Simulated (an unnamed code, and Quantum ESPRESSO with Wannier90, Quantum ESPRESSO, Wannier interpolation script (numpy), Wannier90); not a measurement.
**Do two codes agree on the Hall response of 1T MoClI monolayer?**

Aim: run one cell of 1T MoClI monolayer through two programs and see how far the Hall conductivities agree, and at what cost.

Calculated with the unnamed code, and Quantum ESPRESSO with Wannier90; PBE with U = 1 eV on Mo, plane waves, spinors with spin–orbit coupling; Wannier interpolation.

## Step 1: Starting point

The cell holds 3 atoms: 1 Mo, 1 Cl and 1 I. Cell: a = 3.766 Å, b = 3.766 Å, c = 16.130 Å, α = 90.0°, β = 90.0°, γ = 120.0°. own sheet built from covalent radii, 13 A of vacuum; start for a relaxation. Vacuum lies along c.

 

## Step 2: Coarse relaxation

The built sheet is only a guess, so atoms and in-plane cell are relaxed first, cheaply: no spin–orbit coupling and a coarse mesh. The height of the cell is held.

File input.yaml:

```yaml
crystal:
  lattice:
    - [3.76614, 0.0, 0.0]
    - [-1.88307, 3.261573, 0.0]
    - [0.0, 0.0, 16.13]
  atoms:
    - { symbol: Mo, position: [0.0, 0.0, 0.5128934], spin: 2.0 }
    - { symbol: Cl, position: [0.33333333, 0.66666667, 0.59047898] }
    - { symbol: I, position: [0.66666667, 0.33333333, 0.39662762] }
magnetization:
  spin_polarized: true
kpoints:
  mp_grid: { grid: [5, 5, 1] }
scf:
  occupations: { method: fermi_dirac, width: 0.05 }
  max_iter: 100
  lower_state_search: "off"
hamiltonian:
  xc: pbe
  hubbard: { sites: [{ species: Mo, l: d, u_eff: 1.0 }] }
  pseudopotentials: { kind: paw, paw: { folder: soft_1 } }
relax:
  adjacent_minimum: "off"
  f_tol: 0.05
  max_steps: 40
  cell: { fix: [c, alpha, beta] }
```

Launch:

```console
$ dft run input.yaml --threads 4 --pin off --max-ram 10240MiB --backend cpu --events-out ev --progress --plain --runs-dir out
```

Numbers of over 12 decimals in the logs are rounded to 6 here.

Output:

```text
Mo: projections on atomic orbitals take those of the free atom [Ar 3d10] 4s2 4p6 4d5 5s1, of charge +0.00 (hamiltonian.pseudopotentials.projection_atoms); the dataset's partial waves leave at most 6.0e-6 of an orbital's norm unspanned inside its sphere
[...]
cell:  # Å, volume = 200.6325 Å³
    - [3.789816, 1.7523939385529153e-18, 0]
    - [-1.894908, 3.282077, 0]
    - [0, 0, 16.13]
  atoms:
    - { symbol: Mo, position: [-1.6855130513494781e-18, 0, 0.507576] }
    - { symbol: Cl, position: [0.333333, 0.666667, 0.591405] }
    - { symbol: I, position: [0.666667, 0.333333, 0.401018] }
[key lines of the parts left out:]
SCF converged after 8 iterations
Magnetization: 2.0000 μB (20.0000 up, 18.0000 down)
Free energy (F): -13547.739316 eV
Fermi energy:    1.690032 eV
P = ⅓ Tr σ = 0.0044 GPa (0.044 kbar)
```

The job ended after 9.4 s (4 threads of Arm Neoverse V1, shared host; peak memory 0.52 GiB; 34 s of CPU time).

The steps of the relaxation:

```csv
step,energy less that of the first step (eV),largest force component (eV/Å),pressure (GPa),volume (Å³)
1,0.0000,0.8032,-0.24,198.13
2,-0.0448,0.2463,0.49,197.52
3,-0.0376,0.3679,-0.51,201.07
4,-0.0535,0.0323,0.00,200.63
5*,-0.0536,0.0323,0.00,200.63
```

Relaxation steps marked * repeat the geometry before them on a plane-wave basis chosen anew for their cell, so energy and pressure can jump there. Relaxation step 3 was tried and not accepted.

Forces are held to the 6 operations that the run works with; a distortion that breaks them can't arise in this run.

```csv
cell as run,before,after,change
a (Å),3.766,3.790,+0.6 %
b (Å),3.766,3.790,+0.6 %
```

The atoms that moved most (Å, along periodic axes as changes of fractional coordinates times the final cell, across vacuum about the mean position):

```csv
atom,dx,dy,dz,length
Mo1,0.000,0.000,-0.086,0.086
I3,0.000,0.000,0.071,0.071
Cl2,0.000,0.000,0.015,0.015
```

Final coordinates:

```cif
data_structure
_symmetry_space_group_name_H-M 'P 1'
_symmetry_Int_Tables_number 1
_cell_length_a 3.7898
_cell_length_b 3.7898
_cell_length_c 16.1300
_cell_angle_alpha 90.000
_cell_angle_beta 90.000
_cell_angle_gamma 120.000
_cell_volume 200.63
loop_
_atom_site_label
_atom_site_type_symbol
_atom_site_fract_x
_atom_site_fract_y
_atom_site_fract_z
_atom_site_occupancy
Mo1 Mo 0.00000 0.00000 0.50758 1
Cl2 Cl 0.33333 0.66667 0.59141 1
I3 I 0.66667 0.33333 0.40102 1
```

## Step 3: Relaxation

A finer mesh and a tighter force limit carry the relaxation on; a new start also renews the basis for the changed cell.

input.yaml, the sections that differ from step 2:

```yaml
crystal:
  lattice:
    - [3.7898162916, 0.0, 0.0]
    - [-1.8949081458, 3.2820771842, 0.0]
    - [0.0, 0.0, 16.13]
  atoms:
    - { symbol: Mo, position: [0.0, 0.0, 0.5075762949], spin: 2.0 }
    - { symbol: Cl, position: [0.3333333333, 0.6666666667, 0.5914053952] }
    - { symbol: I, position: [0.6666666667, 0.3333333333, 0.4010183099] }
kpoints:
  mp_grid: { grid: [7, 7, 1] }
relax:
  adjacent_minimum: "off"
  f_tol: 0.01
  max_steps: 60
  cell: { fix: [c, alpha, beta] }
# magnetization, scf, hamiltonian: as in step 2
```

Output:

```text
[...]
Crystal: 3 atoms, lattice volume = 200.633 Å³
Basis set: ecut = 420 eV, 3941 PW (Γ), exchange–correlation on 54×54×216 points (8 copies of the dense FFT grid, shifted against one another)
Bands: 24, of which v1, the nominal top of the filled ones, is band 19 counted from 1 (18 counted from 0)
Symmetry: 6 space group operations
[...]
Occupation matrices written to <dir>
--- Relaxed structure (5 steps of the walk, 4 accepted, 1 SCFs on fresh bases) ---
[...]
cell:  # Å, volume = 203.4889 Å³
    - [3.816698, 0.0, 0]
    - [-1.908349, 3.305358, 0]
    - [0, 0, 16.13]
  atoms:
    - { symbol: Mo, position: [0, 0, 0.506897] }
    - { symbol: Cl, position: [0.333333, 0.666667, 0.590645] }
    - { symbol: I, position: [0.666667, 0.333333, 0.402457] }
[key lines of the parts left out:]
SCF converged after 9 iterations
Magnetization: 2.0000 μB (20.0000 up, 18.0000 down)
Free energy (F): -13547.753343 eV
Fermi energy:    1.598149 eV
P = ⅓ Tr σ = -0.0030 GPa (-0.030 kbar)
```

It took 17 s on 4 threads; peak memory 0.53 GiB.

The steps of the relaxation:

```csv
step,energy less that of the first step (eV),largest force component (eV/Å),pressure (GPa),volume (Å³)
1,0.0000,0.1101,0.05,200.63
2,-0.0018,0.0482,0.14,202.28
3,0.0006,0.1646,-0.20,203.98
4,-0.0023,0.0130,0.01,203.23
5,-0.0023,0.0048,0.00,203.49
6*,-0.0024,0.0049,0.00,203.49
```

Relaxation steps marked * repeat the geometry before them on a plane-wave basis chosen anew for their cell, so energy and pressure can jump there. Relaxation step 3 was tried and not accepted.

The run keeps the 6 symmetry operations that it works with, so distortions that break them were not tested.

```csv
cell as run,before,after,change
a (Å),3.790,3.817,+0.7 %
b (Å),3.790,3.817,+0.7 %
```

The atoms that moved most (Å, along periodic axes as changes of fractional coordinates times the final cell, across vacuum about the mean position):

```csv
atom,dx,dy,dz,length
I3,0.000,0.000,0.023,0.023
Cl2,0.000,0.000,-0.012,0.012
Mo1,0.000,0.000,-0.011,0.011
```

Final coordinates:

```xyz
3
Lattice="3.8167 0.0000 0.0000 -1.9083 3.3054 0.0000 0.0000 0.0000 16.1300" Properties=species:S:1:pos:R:3
Mo    0.0000    0.0000    8.1763
Cl    0.0000    2.2036    9.5271
I     1.9083    1.1018    6.4916
```

The relaxations use PAW potentials, the runs below norm-conserving ones.

## Step 4: The state with spin–orbit coupling, the unnamed code

Anomalous and spin Hall currents need spin–orbit coupling here, so the states are spinors from the start. The run fixes the density and the energy scale for the windows of the Wannier step. With the coupling on, the direction of the moments lowers the symmetry and decides which components may be finite. A path through the zone is solved too, as a test for the model.

Starting order: parallel moments, majority spin along (0.00, 0.00, 1.00).

File input.yaml:

```yaml
crystal:
  lattice:
    - [3.8166984725, 0.0, 0.0]
    - [-1.9083492362, 3.3053578358, 0.0]
    - [0.0, 0.0, 16.13]
  atoms:
    - { symbol: Mo, position: [0.0, 0.0, 0.5068974287], spin: 2.0, spin_axis: [0.0, 0.0, 1.0] }
    - { symbol: Cl, position: [0.3333333333, 0.6666666667, 0.5906454763] }
    - { symbol: I, position: [0.6666666667, 0.3333333333, 0.4024570949] }
kpoints:
  mp_grid: { grid: [6, 6, 1] }
  band_path:
    path:
      - [0.0, 0.0, 0.0]
      - [0.5, 0.0, 0.0]
      - [0.3333333333, 0.3333333333, 0.0]
      - [0.0, 0.0, 0.0]
    npoints: 15
scf:
  occupations: { method: fermi_dirac, width: 0.05 }
  n_extra_bands: 10
  max_iter: 120
  lower_state_search: "off"
hamiltonian:
  xc: pbe
  pseudopotentials: { kind: nc_fr }
  hubbard: { sites: [{ species: Mo, l: d, u_eff: 1.0 }] }
magnetization:
  noncollinear: true
  spin_orbit: true
basis:
  ecutwfc: 870.0
output:
  write_bands: true
  eigenvalues: true
checkpoint:
  write: ck
```

Output:

```text
Warning: basis.ecutwfc = 870 eV is below the records' recommended 1088.45545 eV, and the density's cutoff is lower with it unless basis.ecutrho_ratio is high enough to keep the records' density cutoff: compare with a run at a higher cutoff
[...]
Crystal: 3 atoms, lattice volume = 203.489 Å³
Basis set: ecut = 870 eV, 11819 PW (Γ)
[...]
k-point 0: bands = [... 24 lower, -0.8467, -0.8053, -0.4744, 0.7933, 0.8820, 1.4912, 2.3125, 2.5396, ... 6 higher]
  k-point 1: bands = [... 24 lower, -0.8644, -0.3745, -0.0843, 0.7908, 1.3288, 1.7747, 1.8852, 2.3499, ... 6 higher]
  k-point 2: bands = [... 24 lower, -1.1285, -0.0672, 0.1299, 0.5142, 1.9574, 2.1906, 2.2659, 2.4416, ... 6 higher]
  k-point 9: bands = [... 24 lower, -0.5383, -0.2159, 0.2628, 1.7554, 1.7647, 1.8468, 1.9780, 2.5823, ... 6 higher]
Occupation matrices written to <dir>
[key lines of the parts left out:]
SCF converged after 18 iterations
Magnetization: |M| = 1.9978 μB,  M = (-0.0000, -0.0000, +1.9978) μB
Free energy (F): -2709.923607 eV
Fermi energy:    1.230778 eV
```

Run time: 79 s. Hardware: 4 threads; peak memory 2.5 GiB.

Numbers from this step:

```yaml
fermi_energy: 1.231 eV
magnetization: 1.998 μB
```

The run ends ferromagnetic, in the typed pattern.

The cutoff lies under the one recommended for these potentials, to save time; total energies need not be converged at it.

## Step 5: Topological invariants

The run restarts from the converged density, follows the filled states over planes of the zone, and reads parities where the symmetry of the state allows it.

Edit input.yaml of step 4 so:

```diff
@@ -11,9 +11,2 @@
   mp_grid: { grid: [6, 6, 1] }
-  band_path:
-    path:
-      - [0.0, 0.0, 0.0]
-      - [0.5, 0.0, 0.0]
-      - [0.3333333333, 0.3333333333, 0.0]
-      - [0.0, 0.0, 0.0]
-    npoints: 15
 scf:
@@ -32,6 +25,5 @@
   ecutwfc: 870.0
+checkpoint:
+  read: ck
 output:
-  write_bands: true
-  eigenvalues: true
-checkpoint:
-  write: ck
+  topological_invariants: true
```

Output:

```text
[...]
Crystal: 3 atoms, lattice volume = 203.489 Å³
Basis set: ecut = 870 eV, 11819 PW (Γ)
Bands: 38, of which v1, the nominal top of the filled ones, is band 28 counted from 1 (27 counted from 0)
Symmetry: 3 space group operations + 3 with time reversal
[...]
k-points: 10 of 36 (time reversal used)
[...]
the run has no time-reversal symmetry; each plane has a Chern number C
  bands 28 and 29 are separated throughout the plane, as estimated from the states at the SCF's k-points
  smallest direct gap kept (no minimum is searched for): 0.0093 eV, known to 2.6e-4 eV, at k = (-0.3333, -0.3333, 0.0000) in reciprocal vectors
  plane       C
  k3 = 0      1
[key lines of the parts left out:]
Converged-ψ floor refinement (derivative, response, wavefunction or occupation consumer): ⟨swp⟩=9.3  Hψ=1855  notcnv=0
SCF converged after 3 iterations
Magnetization: |M| = 1.9978 μB,  M = (+0.0000, +0.0000, +1.9978) μB
Free energy (F): -2709.923607 eV
Fermi energy:    1.230762 eV
```

The job ended after 89 s (4 threads; peak memory 4.2 GiB; 5.5 min of CPU time).

Planes of the zone:

```csv
normal,place,result
b3,centre,Chern number 1
```

A finite Chern number means a quantised Hall conductance where the Fermi energy lies in the gap. But these bands overlap the next ones in energy by 0.87 eV, so the system conducts: the index belongs to the lowest 28 bands, and no quantised response follows.

## Step 6: Overlaps and projections

The dense sums are done on a tight-binding model made from this coarse mesh. The frozen window covers the Fermi energy, where the model has to be best; the outer window reaches high to give the trial orbitals states to project on.

Trial orbitals: Mo 5s, Mo 4d, Cl 3s, Cl 3p, I 5s and I 5p (28 spinor functions). The windows are counted from the Fermi energy of the run before: outer to 10.0 eV above it, frozen to 1.9 eV.

input.yaml, the sections that differ from step 5:

```yaml
checkpoint:
  read: ck
  post_process_only: true
output:
  wannier:
    kmesh: [4, 4, 1]
    projections:
      - { species: Mo, l: s, shell: 5 }
      - { species: Mo, l: d, shell: 4 }
      - { species: Cl, l: s, shell: 3 }
      - { species: Cl, l: p, shell: 3 }
      - { species: I, l: s, shell: 5 }
      - { species: I, l: p, shell: 5 }
    seedname: w
    disentanglement:
      window: [-16.18, 11.23]
      frozen_window: [-16.18, 3.17]
      conv_tol: 1.0e-07
      mix: 1.0
    minimise: true
    stability_check: false
    conv_tol: 1.0e-05
    max_iter: 1500
    write_tb: true
    ahc: { kmesh: [16, 16, 1], sigma_tolerance_s_per_cm: 10.0 }
# crystal, kpoints, scf, hamiltonian, magnetization, basis: as in step 5
```

Output:

```text
[...]
davidson cushion auto → off  (block headroom 10 ≥ Hubbard manifold empty extent 5; pin scf.eigensolver.cushion to override)
Crystal: 3 atoms, lattice volume = 203.489 Å³
Basis set: ecut = 870 eV, 11819 PW (Γ)
Bands: 38, of which v1, the nominal top of the filled ones, is band 28 counted from 1 (27 counted from 0)
Symmetry: 3 space group operations + 3 with time reversal
[...]
WARN: <dir> 176 periodic images of 170 elements of H(R) lie 4.88e-4 to 1.95e-3 Å beyond their element's nearest image, near the 9.77e-4 Å window within which an element is shared among its images; whether they share it moves the interpolated H(k) by 5.6e-2 eV (Frobenius norm, root mean square over the Brillouin zone); at the model's own mesh points H(k) does not change
[key lines of the parts left out:]
Magnetization: |M| = 1.9978 μB,  M = (+0.0000, -0.0000, +1.9978) μB
Free energy (F): -2709.923607 eV
Fermi energy:    1.230778 eV
```

Run time: 2 min. Hardware: 4 threads; peak memory 2.4 GiB; 7.7 min of CPU time.

Numbers from this step:

| Property | Result |
| --- | --- |
| gauge-invariant spread | 34.74 Å² |
| total spread | 40.57 Å² |
| line searches of the spread | 1199 |
| subspace iterations | 80 |

The run warns that some states missed the solver's threshold; the test on the path below shows whether that reached the model.

(Continued in part 2 of 3.)

[Logs and program files are shortened in this print: banners, set-up blocks, solver, clock and traceback lines can be left out without a mark of their own.]

[Logs are printed without paths, hosts, clocks, repeated set-up lines and the standing remarks that a program may print on its own settings, such as how far it seeks lower states.]

[Hosts, paths, dates, database ids (printed as entryN), source tags and the programs' standing remarks are cut or masked in the printed files.]

[Where a cell is said to come from a database of computed structures, the database is the Materials Project.]

[Lattice constants of own cells that a recipe calls measured were typed without a cited source.]

[This study's Quantum ESPRESSO runs used version 7.5.]
